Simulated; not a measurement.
Computed results, one entry a study.

```json
{"subject": "Work function of Pd(100): what the settings cost and change", "lattice_ang": [[2.7506, 0.0, 0.0], [0.0, 2.7506, 0.0], [0.0, 0.0, 29.67]], "atoms": [["Pd", 0.0, 0.0, 0.3033], ["Pd", 0.5, 0.5, 0.3689], ["Pd", 0.0, 0.0, 0.4344], ["Pd", 0.5, 0.5, 0.5], ["Pd", 0.0, 0.0, 0.5656], ["Pd", 0.5, 0.5, 0.6311], ["Pd", 0.0, 0.0, 0.6967]], "method": "plane-wave DFT, PBE, built-in PAW", "program": "unnamed code", "settings_of_one_run": "metal Pd, face 100, setting cutoff 200 eV", "cost": "13 runs, 7.9 min in all on 2 threads of Arm Neoverse V2, shared host (the runs of this entry)", "notes": "The program’s warnings: cutoff below recommended, vacuum density over bound and xc potential rough in thin density. Against the finest mesh, 22 points along a, the coarser ones are off by -0.31 (3), -0.02 (5) and +0.00 (10) eV. The program marks the value as in doubt in “cutoff 200 eV”. The ladder’s slabs use the tabulated experimental lattice constant (two decimals; a low-temperature value for the alkali metals).", "results": {"work_function_cutoff_200_ev": "5.827 eV", "work_function_cutoff_420_ev": "5.086 eV", "work_function_cutoff_600_ev": "5.085 eV", "work_function_mesh_3x3": "4.779 eV"}}
```

[Logs are printed without paths, hosts, clocks, repeated set-up lines and the standing remarks that a program may print on its own settings, such as how far it seeks lower states.]

[Hosts, paths, dates, database ids (printed as entryN), source tags and the programs' standing remarks are cut or masked in the printed files.]

[Maps of the electrostatic potential energy from the program leave out the sawtooth potential of an applied field or a dipole correction, so their vacuum need not be flat; planar profiles and work functions include it.]
